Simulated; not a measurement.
# What other settings do to the phonons of GeF2 (model cell, started as rutile)

Aim: a phonon run on GeF2 (model cell, started as rutile) at the usual settings, then tests of other inputs against it.

Main program and level: unnamed code; DFT PBE, scalar-relativistic, plane waves, PAW.

The structure was built from a prototype and need not be the compound's stable phase.

## 1. Starting point

The structure is tetragonal, space group P4_2/mnm (No. 136). Conventional cell: a = 5.239 Å, b = 5.239 Å, c = 3.549 Å, α = 90.00°, β = 90.00°, γ = 90.00°. Nearest to Ge lie 6 F at 2.25 to 2.30 Å. Nearest to F lie 3 Ge at 2.25 to 2.30 Å. Farther neighbours and most contacts between anions are not listed.

## 2. Linear response at the zone centre

The cell comes from relaxations at this level that are not shown. The zone centre comes first: it holds the modes that light can see, as far as symmetry allows. The response to a homogeneous field gives the Born charges and the dielectric tensor, and its change with displacement the Raman tensors.

input.yaml reads:

```yaml
crystal:
  lattice:
    - [5.2390464767, 0.0, 0.0]
    - [0.0, 5.2390464767, 0.0]
    - [0.0, 0.0, 3.5488479333]
  atoms:
    - { symbol: Ge, position: [0.0, 0.0, 0.0] }
    - { symbol: Ge, position: [0.5, 0.5, 0.5] }
    - { symbol: F, position: [0.3030272295, 0.3030272295, 0.0] }
    - { symbol: F, position: [0.6969727705, 0.6969727705, 0.0] }
    - { symbol: F, position: [0.8030272295, 0.1969727705, 0.5] }
    - { symbol: F, position: [0.1969727705, 0.8030272295, 0.5] }
kpoints:
  mp_grid: { grid: [4, 4, 8] }
hamiltonian:
  xc: pbe
scf:
  occupations: { method: fixed }
output:
  eigenvalues: true
phonons:
  method: dfpt
  dielectric: true
  rigid_motions: translations
  raman: true
```

The run is started by

```console
dft run input.yaml --threads 8 --pin off --max-ram 14336MiB --backend cpu --events-out ev --progress --plain --runs-dir out
```

Numbers of over 12 decimals in the logs are rounded to 6 here.

Output:

```text
Engine: dft, aarch64-unknown-linux-gnu
Pseudopotentials: kind: paw
Pseudopotential: Ge, paw, valence charge 14, recommended cutoff 420 eV (normal), Ge.paw
Pseudopotential: F, paw, valence charge 7, recommended cutoff 420 eV (normal), F.paw
Functional definition: PBE
  parameter kappa = 0.804
  parameter beta = 0.066725
  exchange = pbe_x(kappa = kappa, mu = beta*pi^2/3)
  correlation = pbe_c(beta = beta)
Crystal: 6 atoms, lattice volume = 97.407 Å³
Basis set: ecut = 420 eV, 1915 PW (Γ), exchange–correlation on 72×72×48 points (8 copies of the dense FFT grid, shifted against one another)
Bands: 34, of which v1, the nominal top of the filled ones, is band 28 counted from 1 (27 counted from 0)
Symmetry: 16 space group operations
k-points: 68 of 128 (irreducible under 1 space group operation, time reversal used)
Non-local potential: Ge, projectors of the file, l = 0: 2, l = 1: 2, l = 2: 3, l = 3: 1
Non-local potential: F, projectors of the file, l = 0: 2, l = 1: 2, l = 2: 1
PAW form: soft (Blöchl's): semilocal exchange-correlation on the pseudo side does not see the compensation charge
PAW one-centre angular grid: Ge, 590 points (default); XC on 64 Gauss nodes
PAW one-centre angular grid: F, 110 points (default); XC on 64 Gauss nodes
Initial density: superposition of atomic densities (neutral atoms: chi_scale 0, normalization atom), corrected by the library's trained network
Initial wavefunctions: pseudopotential atomic-orbital guess
Functional: x = pbe(κ = 0.804, μ = 0.219515), c = pbe(β = 0.066725)
SCF iter   1: F=—  HF=-11823.999551 eV  |F-HF|=—  |Δ(HF+E_count)|=         —  Δρ=2.88e-3  dr2=2.74e-3  ethr=1.77e-3  ⟨swp⟩=4.0  Hψ=8084  notcnv=0  defer=187
preconditioner: auto → Resta (q_TF=auto, 2.488 Å⁻¹)  ε∞=3.2  [insulator: Δε(μ)=3.017 eV  Ē_g=19.014 eV  n_scr=30 (ndim 8)  ℏωp=28.2 eV  f_vac=0.196  ε∞_Penn≈3.2]
SCF iter   2: F=—  HF=-11823.999347 eV  |F-HF|=—  |Δ(HF+E_count)|=   2.04e-4  Δρ=1.48e-3  dr2=5.01e-4  ethr=4.89e-6  ⟨swp⟩=2.0  Hψ=4897  notcnv=0  defer=271
SCF iter   3: F=—  HF=-11823.999606 eV  |F-HF|=—  |Δ(HF+E_count)|=   2.59e-4  Δρ=6.56e-4  dr2=1.28e-4  ethr=8.94e-7  ⟨swp⟩=2.0  Hψ=4209  notcnv=0  defer=258
SCF iter   4: F=—  HF=-11823.999772 eV  |F-HF|=—  |Δ(HF+E_count)|=   1.66e-4  Δρ=8.16e-5  dr2=5.20e-6  ethr=2.28e-7  ⟨swp⟩=2.0  Hψ=3283  notcnv=0  defer=253
SCF iter   5: F=—  HF=-11823.999784 eV  |F-HF|=—  |Δ(HF+E_count)|=   1.20e-5  Δρ=5.19e-5  dr2=1.54e-6  ethr=9.29e-9  ⟨swp⟩=2.0  Hψ=4104  notcnv=0  defer=112
SCF iter   6: F=—  HF=-11823.999782 eV  |F-HF|=—  |Δ(HF+E_count)|=   1.55e-6  Δρ=1.40e-5  dr2=1.94e-7  ethr=2.76e-9  ⟨swp⟩=2.0  Hψ=4104  notcnv=0  defer=112
SCF iter   7: F=—  HF=-11823.999783 eV  |F-HF|=—  |Δ(HF+E_count)|=   1.30e-7  Δρ=4.77e-6  dr2=1.50e-8  ethr=3.46e-10  ⟨swp⟩=2.0  Hψ=4104  notcnv=0  defer=112
SCF iter   8: F=—  HF=-11823.999783 eV  |F-HF|=—  |Δ(HF+E_count)|=   4.34e-9  Δρ=5.68e-7  dr2=2.98e-10  ethr=2.68e-11  ⟨swp⟩=2.0  Hψ=4104  notcnv=0  defer=112
SCF iter   9: F=-11823.999783 eV  HF=-11823.999783 eV  |F-HF|=3.64e-12  |Δ(HF+E_count)|=  3.31e-10  Δρ=6.19e-8  dr2=3.15e-12  ethr=1.00e-12  ⟨swp⟩=10.9  Hψ=12201  notcnv=0
SCF 1 converged in 9 iterations: F = -11823.999783 eV  dr2 = 3.15e-12
  greatest PAW one-centre occupation: 0.999 electrons in one spin orbital (limit 2), on the Ge atom at site 1 (counted from 0), in its partial waves of l = 2
DFPT response loops at Γ: preconditioner auto → none (the input reference at scf.mixing.eps_inf says where Resta's filter doesn't serve); β = 0.50; Broyden in place of MSR1
── the response to a field inside a basis, on 8×8×12 k-points: an SCF that follows is theirs, and a resumed run solves both again ──
Bands: 29, of which v1, the nominal top of the filled ones, is band 28 counted from 1 (27 counted from 0)
k-points: 60 of 768
Initial density: handed on by an earlier stage of this run
Initial wavefunctions: pseudopotential atomic-orbital guess (no wavefunctions were taken with the density)
Eigensolver: Dense (60 Hₖ)
SCF iter   1: F=—  HF=-11823.948243 eV  |F-HF|=—  |Δ(HF+E_count)|=         —  Δρ=4.92e-4  dr2=6.36e-5  ethr=1.00e-1
preconditioner: auto → Resta (q_TF=auto, 2.488 Å⁻¹)  ε∞=3.6  [insulator: Δε(μ)=3.087 eV  Ē_g=17.566 eV  n_scr=30 (ndim 8)  ℏωp=28.2 eV  f_vac=0.196  ε∞_Penn≈3.6]
SCF iter   2: F=—  HF=-11823.948245 eV  |F-HF|=—  |Δ(HF+E_count)|=   1.94e-6  Δρ=1.65e-4  dr2=2.06e-5  ethr=1.14e-7
SCF iter   3: F=—  HF=-11823.948248 eV  |F-HF|=—  |Δ(HF+E_count)|=   2.87e-6  Δρ=9.73e-5  dr2=3.22e-6  ethr=3.68e-8
SCF iter   4: F=—  HF=-11823.948250 eV  |F-HF|=—  |Δ(HF+E_count)|=   1.53e-6  Δρ=6.54e-6  dr2=3.81e-8  ethr=5.76e-9
SCF iter   5: F=—  HF=-11823.948250 eV  |F-HF|=—  |Δ(HF+E_count)|=   3.83e-8  Δρ=2.53e-6  dr2=4.97e-9  ethr=6.81e-11
SCF iter   6: F=—  HF=-11823.948250 eV  |F-HF|=—  |Δ(HF+E_count)|=   1.22e-9  Δρ=9.24e-7  dr2=9.86e-10  ethr=8.88e-12
SCF iter   7: F=-11823.948250 eV  HF=-11823.948250 eV  |F-HF|=6.55e-11  |Δ(HF+E_count)|=  8.44e-10  Δρ=1.58e-7  dr2=4.57e-11  ethr=1.76e-12
SCF 1 converged in 7 iterations: F = -11823.948250 eV  dr2 = 4.57e-11
DFPT response loops at Γ: mixed as the last ones told, above
DFPT response loops at Γ: mixed as the last ones told, above
SCF converged after 9 iterations
Free energy (F): -11823.999783 eV
Harris-Foulkes:  -11823.999783 eV  (|F-HF|=3.64e-12)
Internal energy: -11823.999783 eV  (E = F + TS)
E sigma→0 (E₀):  -11823.999783 eV
Fermi energy:    3.679640 eV
--- Per-component energies (eV) ---
  E_band       = -569.699933
  E_kinetic    = 1037.305452
  E_local      = -7550.890682  (includes V_loc(G=0)·N_el)
  E_nonlocal   = 1114.553237
  E_hartree    = 3109.363694
  E_xc         = -468.051776
  E_vxc        = -534.149232  (∫ρ·V_xc dr)
  E_paw        = -4822.533026  (= ΣΔE_a)
  E_vpaw       = -855.255109  (= ΣTr[D̂ρ^β])
  E_aug_tail   = 0.008984  (compensation charges beyond the density's cutoff)
  E_ewald      = -4243.755665
  E_smearing   = -0.000000  (= −TS)
  E_closure    = 0.000000  (closes the sum)
  Σ components = -11823.999783   (vs F -11823.999783, Δ=0.00e0)
--- Band table (eV; the first three rows and the last of 68) ---
  k-point 0: bands = [... 24 lower, 0.5357, 0.5357, 0.8124, 3.5855, 6.6807, 6.6807, 9.3442, 9.8682, ... 2 higher]
  k-point 1: bands = [... 24 lower, 0.5177, 0.5797, 0.7730, 3.6408, 6.9965, 6.9965, 8.9662, 9.8610, ... 2 higher]
  k-point 2: bands = [... 24 lower, 0.4537, 0.6556, 1.4938, 3.6796, 7.7614, 7.7614, 8.3885, 9.5842, ... 2 higher]
  k-point 67: bands = [... 24 lower, 0.4925, 0.4925, 2.4900, 2.4900, 8.5352, 8.5352, 8.8052, 8.8052, ... 2 higher]
--- Phonons (Γ-DFPT): 4 representative perturbations + reference, on 68 of 128 k-points (Σ response iterations 15) ---
  k mesh reduced under 1 symmetry operation, with k and −k counted as one. Each operation leaves every solved perturbation unchanged. A smaller set is not considered because the run solves the response to a homogeneous field
  ASR residual: 3.506e-5 → 0.000e0 eV/Å²; symmetrization residual: 1.009e-5 eV/Å²
  ASR residual per site (eV/Å²): 3.51e-5 3.51e-5 8.65e-6 8.65e-6 8.65e-6 8.65e-6
  Γ frequencies (cm⁻¹): -192.42 -176.62 -176.62 -116.67 0.00 0.00 0.00 61.73 91.75 120.87 120.87 174.77 176.47 176.47 202.92 202.92 244.11 372.23
  ε∞ (high-frequency dielectric tensor):
        3.629657    -0.000000    -0.000000
       -0.000000     3.629657     0.000000
       -0.000000     0.000000     3.687921
  softest optical mode at Γ: -192.42 cm⁻¹; the repairs (sum rule, projections) moved no ω² at Γ by more than (1.68 cm⁻¹)²
  Born effective charges Z* (e; rows j = field, columns β = displacement):
    site 0:
         3.20803    0.59703   -0.00000
         0.59703    3.20803    0.00000
        -0.00000    0.00000    3.74207
    site 1:
         3.20803   -0.59703    0.00000
        -0.59703    3.20803    0.00000
        -0.00000    0.00000    3.74207
    site 2:
        -1.60401   -1.25587   -0.00000
        -1.25587   -1.60401    0.00000
        -0.00000   -0.00000   -1.87103
    site 3:
        -1.60401   -1.25587   -0.00000
        -1.25587   -1.60401    0.00000
        -0.00000   -0.00000   -1.87103
    site 4:
        -1.60401    1.25587    0.00000
         1.25587   -1.60401   -0.00000
         0.00000   -0.00000   -1.87103
    site 5:
        -1.60401    1.25587    0.00000
         1.25587   -1.60401   -0.00000
         0.00000   -0.00000   -1.87103
  Z* charge neutrality: 1.848e-3 e pre-enforcement
  solved inside a basis spanned on kpoints, on 8×8×12 k-points: ε∞ is read to err by 9.9e-3, Z* by 1.5e-2 e (field_mesh: kpoints solves on kpoints); Z* is corrected for what the basis lacks
  Raman tensors (in the event stream and the table raman_tensors.tsv): an entry may err by 3.8e-3 Å², one of the second-order susceptibility by 1.8e-18 pm/V (basis, points and sum rule); their sum over the sites missed zero by 8.882e-16 Å² ahead of its enforcement
  optical modes at Γ without the LO–TO term, one row a degenerate level:
      ω (cm⁻¹)  modes    IR ((D/Å)²/amu)  static Raman (Å⁴/amu)  depolarisation
       -192.42      1             0.0000                 0.0000               —
       -176.62      2            44.1064                 0.0000               —
       -116.67      1            25.9008                 0.0000               —
         61.73      1             0.0000                 0.0001           0.750
         91.75      1             0.0000                 0.0000               —
        120.87      2             9.4504                 0.0000               —
        174.77      1             0.0000                 0.0000               —
        176.47      2             0.0000                59.8649           0.750
        202.92      2             0.2895                 0.0000               —
        244.11      1             0.0000                70.5396           0.198
        372.23      1             0.0000                52.8582           0.750
  optical modes at Γ + LO–TO along q̂ = [1.0000, 0.0000, 0.0000]:
      ω (cm⁻¹)  modes    IR ((D/Å)²/amu)  static Raman (Å⁴/amu)  depolarisation
       -192.42      1             0.0000                 0.0000               —
       -176.62      1            22.0532                 0.0000               —
       -116.67      1            25.9008                 0.0000               —
         61.73      1             0.0000                 0.0001           0.750
         64.74      1             0.4487                 0.0000               —
         91.75      1             0.0000                 0.0000               —
        120.87      1             4.7252                 0.0000               —
        174.77      1             0.0000                 0.0000               —
        176.47      2             0.0000                59.8649           0.750
        201.81      1             0.0378                 0.0000               —
        202.92      1             0.1447                 0.0000               —
        244.11      1             0.0000                70.5396           0.198
        372.23      1             0.0000                52.8582           0.750
        376.95      1            26.4367                 0.0000               —
  optical modes at Γ + LO–TO along q̂ = [0.0000, 1.0000, 0.0000]:
      ω (cm⁻¹)  modes    IR ((D/Å)²/amu)  static Raman (Å⁴/amu)  depolarisation
       -192.42      1             0.0000                 0.0000               —
       -176.62      1            22.0532                 0.0000               —
       -116.67      1            25.9008                 0.0000               —
         61.73      1             0.0000                 0.0001           0.750
         64.74      1             0.4487                 0.0000               —
         91.75      1             0.0000                 0.0000               —
        120.87      1             4.7252                 0.0000               —
        174.77      1             0.0000                 0.0000               —
        176.47      2             0.0000                59.8649           0.750
        201.81      1             0.0378                 0.0000               —
        202.92      1             0.1447                 0.0000               —
        244.11      1             0.0000                70.5396           0.198
        372.23      1             0.0000                52.8582           0.750
        376.95      1            26.4367                 0.0000               —
  optical modes at Γ + LO–TO along q̂ = [0.0000, 0.0000, 1.0000]:
      ω (cm⁻¹)  modes    IR ((D/Å)²/amu)  static Raman (Å⁴/amu)  depolarisation
       -192.42      1             0.0000                 0.0000               —
       -176.62      2            44.1064                 0.0000               —
         61.73      1             0.0000                 0.0001           0.750
         91.75      1             0.0000                 0.0000               —
        120.87      2             9.4504                 0.0000               —
        174.77      1             0.0000                 0.0000               —
        176.47      2             0.0000                59.8649           0.750
        202.92      2             0.2895                 0.0000               —
        244.11      1             0.0000                70.5396           0.198
        372.23      1             0.0000                52.8582           0.750
        374.39      1            25.9008                 0.0000               —
```

Elapsed: 3.6 min, on 8 threads of Arm Neoverse V2, shared host; peak memory 2.9 GiB; 27 min of CPU time.

A gap read on the k-mesh alone can miss the band edges.

This step gave:

| Quantity | Value |
| --- | --- |
| gap on the k-mesh | 3.001 eV |
| volume per atom | 16.23 Å³ |
| sum-rule residual before enforcement | 3.51e-5 eV/Å² |
| miss of the charge sum rule | 0.001848 e |
| estimated error of the dielectric tensor | 0.009894 |
| estimated error of the Born charges | 0.01508 e |
| point group | 4/mmm |
| highest optical mode at the zone centre (no LO-TO term) | 372.2 cm⁻¹ |
| lowest optical zone-centre mode | -192.4 cm⁻¹ |
| mean high-frequency dielectric constant | 3.649 |
| largest Born charge (third of the trace) | 3.386 e |
| top of the zone-centre spectrum with the field | 376.9 cm⁻¹ |

Without the LO-TO term. Patterns of degenerate modes are one choice out of their space. Modes at Γ, with each element's share of the kinetic energy (negative means imaginary):

| mode | frequency (cm⁻¹) | symmetry | Ge % | F % |
| --- | --- | --- | --- | --- |
| 1 | -192.4 | B1u | 31 | 69 |
| 2 | -176.6 | Eu | 15 | 85 |
| 3 | -176.6 | Eu | 15 | 85 |
| 4 | -116.7 | A2u | 34 | 66 |
| 5 | 0.0 | acoustic | 66 | 34 |
| 6 | 0.0 | acoustic | 66 | 34 |
| 7 | 0.0 | acoustic | 66 | 34 |
| 8 | 61.7 | B1g | 0 | 100 |
| 9 | 91.8 | B1u | 69 | 31 |
| 10 | 120.9 | Eu | 26 | 74 |
| 11 | 120.9 | Eu | 26 | 74 |
| 12 | 174.8 | A2g | 0 | 100 |
| 13 | 176.5 | Eg | 0 | 100 |
| 14 | 176.5 | Eg | 0 | 100 |
| 15 | 202.9 | Eu | 93 | 7 |
| 16 | 202.9 | Eu | 93 | 7 |
| 17 | 244.1 | A1g | 0 | 100 |
| 18 | 372.2 | B2g | 0 | 100 |

Displacements in mode 1 (-192.4 cm⁻¹), the largest set to 1:
```
Ge1  0.00  0.00  0.49
Ge2  0.00  0.00 -0.49
F3   0.00  0.00  1.00
F4   0.00  0.00  1.00
F5   0.00  0.00 -1.00
F6   0.00  0.00 -1.00
```

Displacements in mode 4 (-116.7 cm⁻¹), the largest set to 1:
```
Ge1  0.00  0.00  0.52
Ge2  0.00  0.00  0.52
F3   0.00  0.00 -1.00
F4   0.00  0.00 -1.00
F5   0.00  0.00 -1.00
F6   0.00  0.00 -1.00
```

Before it was imposed, the acoustic sum rule was missed by 3.5e-5 eV/Å² and the charge sum rule by 0.0018 e. Small misses are needed for a sound result but don't prove that mesh and cutoff are converged. The lowest optical mode is imaginary, 192.4i cm⁻¹, so the energy falls along it.

(Part 1 of 3 ends here.)

[Logs are printed without paths, hosts, clocks, repeated set-up lines and the standing remarks that a program may print on its own settings, such as how far it seeks lower states.]

[Hosts, paths, dates, database ids (printed as entryN), source tags and the programs' standing remarks are cut or masked in the printed files.]
